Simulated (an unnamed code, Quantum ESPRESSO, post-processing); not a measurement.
Entries from a set of simulations; values are calculated unless marked as measured.

### Rh chain with one Si atom in line: ballistic transmission

The cell holds 15 atoms: 14 Rh and 1 Si. Cell: a = 7.500 Å, b = 7.500 Å, c = 34.332 Å, α = 90.0°, β = 90.0°, γ = 90.0°. Regions: left lead, 7 atoms (7 Rh); channel, 1 atom (1 Si); right lead, 7 atoms (7 Rh). Vacuum lies along a and b. The structure is stacked along c, and the current runs across the ab planes.

| Property | Result |
| --- | --- |
| method | plane-wave DFT, PBE, GBRV ultrasoft pseudopotentials (and 3 further levels or steps) |
| program | Quantum ESPRESSO 7.5, the unnamed code and post-processing |
| settings of one run | cutoff 34 Ry, smearing, Marzari-Vanderbilt smearing, smearing width 0.01 Ry, SCF threshold 1.00e-7 Ry, gbrv-pbe-1.5 potentials, 1×1×3 k-mesh, mpi ranks 4, pools 1, omp threads 1 |
| notes | pwcond’s lead, cut out of the junction cell, has fewer channels than the unnamed code’s near -0.6, 0.7 and -1.8 eV, so its T is in doubt there. The geometry is as built, not relaxed, and the leads are short. The chain ran without spin polarisation; chains of d metals can be magnetic. |
| conductance from T at the Fermi level, a cell (G₀ = 2e²/h) | 2.41 G₀ |
| lead channels per spin | 6.00 |
| the same conductance by the unnamed code | 2.22 G₀ |

The junction conducts 2.41 G₀ a cell at the Fermi level (PBE, GBRV ultrasoft). At the Fermi level the junction passes 40 % of what the leads offer.

Wall times in the study that this comes from, which may hold more runs than are used here (PBE, SiRh14, 15 atoms), on shared hosts:

| program | run | k-mesh | cutoff | hardware | wall time |
| --- | --- | --- | --- | --- | --- |
| unnamed code | SCF and transmission | 1×1×4 | 420 eV | 4 threads of Arm Neoverse V2 | 42 s |

Each time is that of one step. Some steps read the files of earlier runs, which need not all be listed here.

[Hosts, paths, dates, database ids (printed as entryN), source tags and the programs' standing remarks are cut or masked in the printed files.]

[Maps of the electrostatic potential energy from the unnamed code leave out the sawtooth potential of an applied field or a dipole correction, so their vacuum need not be flat; planar profiles and work functions include it.]
